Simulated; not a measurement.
# Electron scattering at the twin(10-11) boundary in hcp Ru with vacancy (substitutional), part 2 of 2

Wanted: what the twin(10-11) boundary in hcp Ru with vacancy (substitutional) costs an interconnect.

unnamed code; plane-wave DFT, PBE, PAW files; relaxation of a bicrystal slab with its lowest layers held; PAW set soft_1 (the session's first sound run).

So far. Step 2 (Relaxing the bicrystal): The largest force component on a free atom ends at 0.030 eV/Å, under the tolerance of 0.03, after 9 steps.

**3. Transmission across the boundary**

Bulk layers of each grain are laid under and over the relaxed boundary, and a lead is named in the middle of each, away from the free faces. The mesh across the current, 24×24, is finer than the density's, because channels open and close sharply across the zone. Energies from -0.1 to 0.1 eV in steps of 0.05 eV are too few for the program's thermal sum, so it prints no conductance; for a metal the transmission near the Fermi level serves, at a fraction of the cost.

This step: plane-wave DFT, PBE, PAW files; ballistic transport by layer matching (Landauer), zero bias; boundary relaxed in a short slab, bulk layers laid on; PAW set soft_1.

System of this step: twin(10-11) boundary in hcp Ru with vacancy (substitutional). The cell holds 43 atoms: 43 Ru. Cell: a = 5.065 Å, b = 2.706 Å, c = 50.970 Å, α = 90.0°, β = 90.0°, γ = 74.5°. It derives from Ru. Regions: lower grain, 18 atoms (18 Ru); boundary, 11 atoms (11 Ru); upper grain, 14 atoms (14 Ru). Vacuum lies along c.

File input.yaml:

```yaml
crystal:
  lattice:
    - [5.0651773167, 0.0, 0.0]
    - [0.7227144463, 2.6074963987, 0.0]
    - [0.0, 0.0, 50.9702980142]
  atoms:
    - { symbol: Ru, position: [3.515594724, -6.4661306952, 0.078477077] }
    - { symbol: Ru, position: [2.9771836862, -7.1969251764, 0.0851986627] }
    - { symbol: Ru, position: [3.285128497, -5.8508975817, 0.1188065914] }
    - { symbol: Ru, position: [2.7467174592, -6.5816920629, 0.1255281772] }
    - { symbol: Ru, position: [3.05466227, -5.2356644683, 0.1591361059] }
    - { symbol: Ru, position: [2.5162512322, -5.9664589494, 0.1658576917] }
    - { symbol: Ru, position: [2.824196043, -4.6204313548, 0.1994656204] }
    - { symbol: Ru, position: [2.2857850052, -5.351225836, 0.2061872062] }
    - { symbol: Ru, position: [2.593729816, -4.0051982413, 0.2397951349] }
    - { symbol: Ru, position: [2.0553187782, -4.7359927225, 0.2465167206] }
    - { symbol: Ru, position: [2.363263589, -3.3899651278, 0.2801246494] }
    - { symbol: Ru, position: [1.8248525512, -4.120759609, 0.2868462351] }
    - { symbol: Ru, position: [2.132797362, -2.7747320143, 0.3204541639] }
    - { symbol: Ru, position: [1.5943863242, -3.5055264955, 0.3271757496] }
    - { symbol: Ru, position: [1.902331135, -2.1594989008, 0.3607836783] }
    - { symbol: Ru, position: [1.3639200972, -2.890293382, 0.3675052641] }
    - { symbol: Ru, position: [1.671864908, -1.5442657873, 0.4011131928] }
    - { symbol: Ru, position: [1.1334538702, -2.2750602685, 0.4078347786] }
    - { symbol: Ru, position: [0.441398681, 0.0709673262, 0.4414427073] }
    - { symbol: Ru, position: [0.9029876432, 0.3401728451, 0.448164293] }
    - { symbol: Ru, position: [0.2109258622, 0.6862037355, 0.4819528594] }
    - { symbol: Ru, position: [0.6638109032, 0.9597612151, 0.4893798137] }
    - { symbol: Ru, position: [0.9804278413, 0.301452746, 0.5214906295] }
    - { symbol: Ru, position: [0.4407246563, 0.5713043385, 0.5310908453] }
    - { symbol: Ru, position: [0.8073805871, 0.8879763731, 0.5607352668] }
    - { symbol: Ru, position: [0.4430301344, 0.5701515995, 0.5906934713] }
    - { symbol: Ru, position: [0.9845616127, 0.2993858603, 0.599770345] }
    - { symbol: Ru, position: [0.6676411693, 0.957846082, 0.6319985882] }
    - { symbol: Ru, position: [0.2134474754, 0.684942929, 0.6397124694] }
    - { symbol: Ru, position: [0.9018050304, -1.6592358486, 0.6728242504] }
    - { symbol: Ru, position: [1.4402160683, -0.9284413674, 0.6795458361] }
    - { symbol: Ru, position: [1.1322712574, -2.2744689621, 0.7131537649] }
    - { symbol: Ru, position: [1.6706822953, -1.5436744809, 0.7198753506] }
    - { symbol: Ru, position: [1.3627374844, -2.8897020756, 0.7534832794] }
    - { symbol: Ru, position: [1.9011485223, -2.1589075944, 0.7602048651] }
    - { symbol: Ru, position: [1.5932037114, -3.5049351891, 0.7938127938] }
    - { symbol: Ru, position: [2.1316147493, -2.7741407079, 0.8005343796] }
    - { symbol: Ru, position: [1.8236699384, -4.1201683026, 0.8341423083] }
    - { symbol: Ru, position: [2.3620809763, -3.3893738214, 0.8408638941] }
    - { symbol: Ru, position: [2.0541361654, -4.7354014161, 0.8744718228] }
    - { symbol: Ru, position: [2.5925472033, -4.0046069349, 0.8811934086] }
    - { symbol: Ru, position: [2.2846023924, -5.3506345296, 0.9148013373] }
    - { symbol: Ru, position: [2.8230134303, -4.6198400484, 0.921522923] }
kpoints:
  mp_grid: { grid: [10, 10, 1] }
hamiltonian:
  xc: pbe
  pseudopotentials: { kind: paw, paw: { folder: soft_1 } }
scf:
  occupations: { method: fermi_dirac, width: 0.1 }
output:
  transmission:
    leads: [[10, 12], [33, 35]]
    kmesh: [24, 24]
    e_range: [-0.1, 0.1]
    de: 0.05
  write_potential: true
  write_density: true
  volumetric_format: npy
  elf: true
```

Started as:

```
dft run input.yaml --threads 4 --pin off --max-ram 15360MiB --backend cpu --events-out ev --progress --plain --runs-dir out
```

Numbers of over 12 decimals in the logs are rounded to 6 here.

The program printed:

```text
[...]
Crystal: 43 atoms, lattice volume = 673.187 Å³
Basis set: ecut = 420 eV, 13283 PW (Γ)
Bands: 413, of which v1, the nominal top of the filled ones, is band 344 counted from 1 (343 counted from 0)
Symmetry: 2 space group operations
[...]
k-points: 31 of 100 (time reversal used)
[...]
SCF iter   1: F=—  HF=-252806.353309 eV  |F-HF|=—  |Δ(HF+E_count)|=         —  Δρ=1.12e-1  dr2=1.76e2  ethr=3.10e-3  ⟨swp⟩=6.6  Hψ=45191  notcnv=0
[...]
SCF iter  12: F=-252779.372345 eV  HF=-252779.372345 eV  |F-HF|=9.31e-9  |Δ(HF+E_count)|=   1.40e-9  Δρ=1.09e-6  dr2=1.57e-8  ethr=1.45e-11  ⟨swp⟩=2.1  Hψ=22247  notcnv=0
SCF 1 converged in 12 iterations: F = -252779.372345 eV  dr2 = 1.57e-8
[...]
transmission: 1037 of 10362 steps passed
transmission: 2073 of 10362 steps passed
[...]
transmission: 10362 of 10362 steps passed
WARN: The output density's exchange-correlation potential varies sharply where the density is thin. Do not read a vacuum level from v_tot or v_xc, or from such a field of the output density. On a cell that repeats whose density bears no net charge and no dipole along the vacuum's axis use v_es (v_loc + v_h of the components); under efield.dipole_correction with no amplitude use v_es + v_field, which holds any externa [...]
SCF converged after 12 iterations
Free energy (F): -252779.372345 eV
[...]
Internal energy: -252777.989656 eV  (E = F + TS)
E sigma→0 (E₀):  -252778.681000 eV
Entropy (-TS):   -1.382689 eV (-32.156 meV/atom)
Fermi energy:    19.606079 eV
[...]
--- Band table (eV; the first three rows and the last of 31) ---
  k-point 0: bands = [... 340 lower, 19.0629, 19.0930, 19.0933, 19.1251, 19.1693, 19.1809, 19.2013, 19.2201, ... 65 higher]
  k-point 1: bands = [... 340 lower, 18.9079, 18.9280, 18.9673, 18.9810, 18.9971, 19.0383, 19.0634, 19.1065, ... 65 higher]
  k-point 2: bands = [... 340 lower, 18.7535, 18.7632, 18.7942, 18.8093, 18.8670, 18.9157, 18.9335, 18.9684, ... 65 higher]
  k-point 30: bands = [... 340 lower, 19.3222, 19.4165, 19.4180, 19.4209, 19.4736, 19.4965, 19.5546, 19.5784, ... 65 higher]
--- Transmission ---
  basis      : 117 plane waves across, 66 finite elements along
  points     : 157, standing for a mesh of 24 x 24
  energies   : 5 from -0.100000 to 0.100000 eV about the Fermi level, 0.050000 eV apart; the leads are filled to 0.000000 eV, and channels, transmission and decay are at 0.000000 eV
  crystal 0  : Ru2, at the sites [10, 12], period 2.0556 Å, over 21.58 Å; its Hamiltonian steps by up to 2.4 meV
    offset         : up to 0.0000 Å between an atom of the period and one for which it stands
    channels       : 2.791667e0 a spin
    conductance    : none, the energies end too early or step too widely for 300 K: set another output.transmission.e_range or a lower de, or, where they end at an eighth of basis.ecutwfc, a higher one
[...]
channels       : 2.791667e0 a spin
[...]
junction   : crystal 0 to crystal 1, 14.45 to 40.63 Å
    transmission   : 1.426511e0 a spin
[...]
```

Elapsed: 26 min, on 4 threads of Arm Neoverse V1, shared host; peak memory 11 GiB.

This step gave:

| Quantity | Value |
| --- | --- |
| free energy | -252779.3723 eV |
| energy at zero smearing | -252778.6810 eV |
| Fermi energy | 19.61 eV |
| cell area | 13.21 Å² |
| transmission per spin nearest the Fermi level | 1.427 |
| open channels per spin nearest the Fermi level | 2.792 |
| open channels per spin, upper lead | 2.792 |
| step of the lead's potential | 2.4 meV |
| step of the upper lead's potential | 33.5 meV |

Per spin. The transmission, zone mean by energy, zero at the Fermi level:

```csv
energy (eV),"transmission, zone mean"
-0.1000,1.44
-0.0500,1.41
0.0000,1.43
0.0500,1.44
0.1000,1.46
```

Per spin. Open channels, zone mean against energy, zero at the Fermi level:

```csv
energy (eV),lead,upper lead
-0.1000,2.75,2.75
-0.0500,2.78,2.79
0.0000,2.79,2.79
0.0500,2.79,2.79
0.1000,2.76,2.76
```

Transmission over k1 and k2. At 0.0000 eV from the Fermi level.

Values, 12 rows by 16 columns, each cell a mean:
```
1.03 0.83 1.14 1.32 1.26 0.99 0.83 1.19 1.52 1.38 1.47 1.75 1.63 1.46 1.37 1.50
0.81 0.96 1.03 1.36 0.88 0.96 0.77 0.94 1.13 1.16 1.23 1.10 1.14 1.06 1.10 0.89
1.36 0.94 0.73 0.98 1.46 1.70 1.57 1.21 0.61 0.53 0.93 0.69 0.76 1.23 1.54 1.65
0.98 1.29 1.13 1.09 1.91 2.29 2.05 1.29 0.58 0.97 0.81 0.60 1.65 2.18 2.20 1.70
1.58 1.75 1.30 1.51 1.77 1.90 1.63 1.55 1.32 1.41 1.34 1.60 1.81 1.77 1.63 1.42
2.41 2.13 1.91 2.13 1.92 2.06 2.95 3.07 3.27 3.06 2.96 1.99 1.96 2.17 1.94 2.11
1.86 1.57 1.76 1.96 1.81 2.03 2.25 2.38 2.34 2.32 2.04 1.85 1.81 1.77 1.56 2.11
1.22 1.62 2.06 2.00 1.49 1.03 1.03 1.12 0.82 1.46 1.91 2.07 1.74 1.33 1.27 1.43
1.55 2.05 2.21 1.87 0.88 0.48 0.76 0.57 0.93 1.78 2.22 2.13 1.51 0.77 1.06 0.91
1.09 1.08 0.87 0.79 0.88 1.31 1.23 0.78 0.79 0.85 1.07 1.10 0.99 0.96 0.95 0.97
0.80 1.24 1.24 1.34 1.27 1.14 1.31 1.18 1.40 0.92 0.78 1.00 1.24 1.56 0.92 0.92
1.48 1.53 1.24 1.53 1.79 1.56 1.26 1.55 1.51 1.30 0.97 1.33 1.46 1.32 1.02 1.25
```
Columns: k1 (b1) from -0.5 to 0.458; rows upwards: k2 (b2) from -0.5 to 0.458.

Open channels over k1 and k2. At 0.0000 eV from the Fermi level.

Ten even steps from '_' (1.00) to '@' (5.00):
```
++::__::++++++++::__::++++##++++########++++##++
::____::++++++::____::++++++++++++##++++++++++++
__::__::++++::__::______::::++++::::++++::::____
________________________::::++++++++++::::______
::::________::::++++++++++++::++++::++++++++++++
++::::__::::++++++++++++::::::::::::::++++++++++
++::++++::++++++++++++++::::::::::::++++++++++++
++++++++++++++++++++++++::::::::::++++++++++++++
++####++++++++++++++++##::::::::##++++++++++++++
##@@##++++++++++##++++##########++++##++++++++++
########++########@@@@@@@@@@@@@@@@########++####
@@####++########@@@@@@@@@@@@@@@@@@########++####
######++########@@@@@@@@@@@@@@@@########++######
##++++++++++##++++##########++++##++++++++++##@@
++++++++++++++++##::::::::##++++++++++++++++####
++++++++++++++++::::::::::++++++++++++++++++++++
++++++++++++++::::::::::::++++++++++++++::++++::
++++++++++++::::::::::::::++++++++++++::::__::::
::++++++++++++::++++::++++++++++++::::________::
________::::++++++++++::::______________________
______::::++++::::++++::::______::__::++++::__::
::++++++++++++##++++++++++++::____::++++++::____
++++##++++########++++##++++::__::++++++++::__::
++++::::++++++++++::::++++++::::++++++++++::::++
```
Columns: k1 (b1) from -0.5 to 0.458; rows upwards: k2 (b2) from -0.5 to 0.458.

Electrostatic potential energy in the ca plane at fractional y = 0.034, with atoms of Ru within 0.2 Å of it. With pseudopotentials it is smooth inside the atoms' cores, unlike the true potential.

Ten even steps from '0' (-54 eV) to '9' (25 eV), each cell a mean:
```
78988899852258999998656898778999878999999999
89999999840038999985102799999998767899999999
99998889863358999984001699888899878999999999
99998889987789999986214798523689999999999999
78999899998999989998778886100279999999999999
25899999877899999999999996000279999999999999
02799998521489999999999997311589999999999999
02799997200169999999998999877899999999999999
25899997200169987889988899999998889999999999
78988898632589853479988898888998789999999999
99876789888899720158999986447898889999999999
99865689998899731268999984125899899999999999
88876789986688876689889985336899889999999999
```
Columns run along c (16.0 Å, from fractional 0.69 to 1.00 of the cell; values clipped at the 3rd and 97th percentile), rows up along a (5.1 Å). Atoms in or near the plane, at fractional coordinates: Ru at (0.75, 0.36), Ru at (0.88, 0.59).

ELF in the ca plane at fractional y = 0.034, with atoms of Ru within 0.2 Å of it. It is the smooth field of the valence electrons, not physical close to the nuclei.

Ten even steps from '0' (0.00) to '9' (0.60), each cell a mean:
```
54444444468864433445665444553343454332110000
43444554479984444446998545444443555432110000
33434444468864433447999544444344455432110000
44434444445444434445897444788644444443110000
43444445545455444543454446999844444432100000
96454454445444444443444546999843444432100000
99444444689744444444444544899644444432100000
98434434899954554444444444454444444432100000
86443444899954444434444455444444444332100000
44443344688644468754433454444444444332100000
45445544445444589964433446775444444433100000
44456634444444589854444447986444455543210000
44456534345544456544434446885344454443210000
```
Columns run along c (16.0 Å, from fractional 0.69 to 1.00 of the cell), rows up along a (5.1 Å). Atoms in or near the plane, at fractional coordinates: Ru at (0.75, 0.36), Ru at (0.88, 0.59).

Valence density in the ca plane at fractional y = 0.034, with atoms of Ru within 0.2 Å of it. It is the smooth field of the valence electrons, not physical close to the nuclei.

Values in units of 1e0 e/Å³, 7 rows by 16 columns, each cell a mean:
```
0.5 0.4 0.4 2.5 2.7 0.3 0.4 2.6 1.1 0.6 0.4 0.5 0.7 0.1 0.0 0.0
0.3 0.4 0.4 1.4 1.5 0.3 0.4 4.6 1.8 0.8 1.1 0.4 0.5 0.1 0.0 0.0
0.8 0.3 0.4 0.5 0.4 0.4 0.3 0.8 0.5 4.0 6.0 0.3 0.2 0.0 0.0 0.0
4.6 0.3 0.4 3.8 1.2 0.3 0.2 0.3 0.3 2.3 3.4 0.3 0.1 0.0 0.0 0.0
2.6 0.3 0.6 6.9 2.1 0.6 0.6 0.4 0.4 0.4 0.4 0.4 0.2 0.0 0.0 0.0
0.4 0.8 0.4 1.2 0.6 2.3 2.8 0.3 0.4 1.4 0.7 0.5 0.3 0.0 0.0 0.0
0.4 1.2 0.5 0.6 0.6 1.4 1.6 0.4 0.4 2.6 1.2 0.4 0.3 0.1 0.0 0.0
```
Columns run along c (16.0 Å, from fractional 0.69 to 1.00 of the cell), rows up along a (5.1 Å). Atoms in or near the plane, at fractional coordinates: Ru at (0.75, 0.36), Ru at (0.88, 0.59).

Over the solved energies the transmission per spin lies between 1.41 and 1.46, out of 2.77 channels of the lead on average (up to 2.79). The log calls the step of a lead's potential too much.

**4. Specific resistance**

This step: plane-wave DFT, PBE, PAW files; ballistic transport by layer matching (Landauer), zero bias; specific resistance of the boundary; PAW set soft_1.

Numbers from this step:

- area resistance: 0.5736 fΩ m²
- T over the leads' mean channel count: 0.5170

Averaged over the energies near the Fermi level, 51.7 % of the channels pass, which makes 0.574 fΩ m².

By hand, with T and the leads' channels N averaged over the energies near the Fermi level: RA = A (h/2e²)(1/T − ½[1/N₁ + 1/N₂]) = 13.21×10⁻²⁰ m² × 12 906 Ω × (1/1.435 − ½[1/2.774 + 1/2.778]) = 0.574 fΩ m².

**5. Results**

| Quantity | Value |
| --- | --- |
| specific resistance of the boundary | 0.574 fΩ m² |
| share of channels that pass | 0.517 |

In words: The boundary has a specific resistance of 0.57 fΩ m². The boundary reflects 48 % of the channels; 0.57 fΩ m² is 5.7×10⁻¹² Ω·cm². One vacancy in 13.2 Å² of boundary is a high coverage. Each plane of this narrow cell holds one atom, so the vacancy takes out a whole plane, and the boundary may close into another structure. One starting structure was relaxed; another shift or atom count at the boundary may lie lower. A lead's potential steps by up to 34 meV from period to period, which the log calls too much, so longer leads could move the result.

[Logs are printed without paths, hosts, clocks, repeated set-up lines and the standing remarks that a program may print on its own settings, such as how far it seeks lower states.]

[Hosts, paths, dates, database ids (printed as entryN), source tags and the programs' standing remarks are cut or masked in the printed files.]
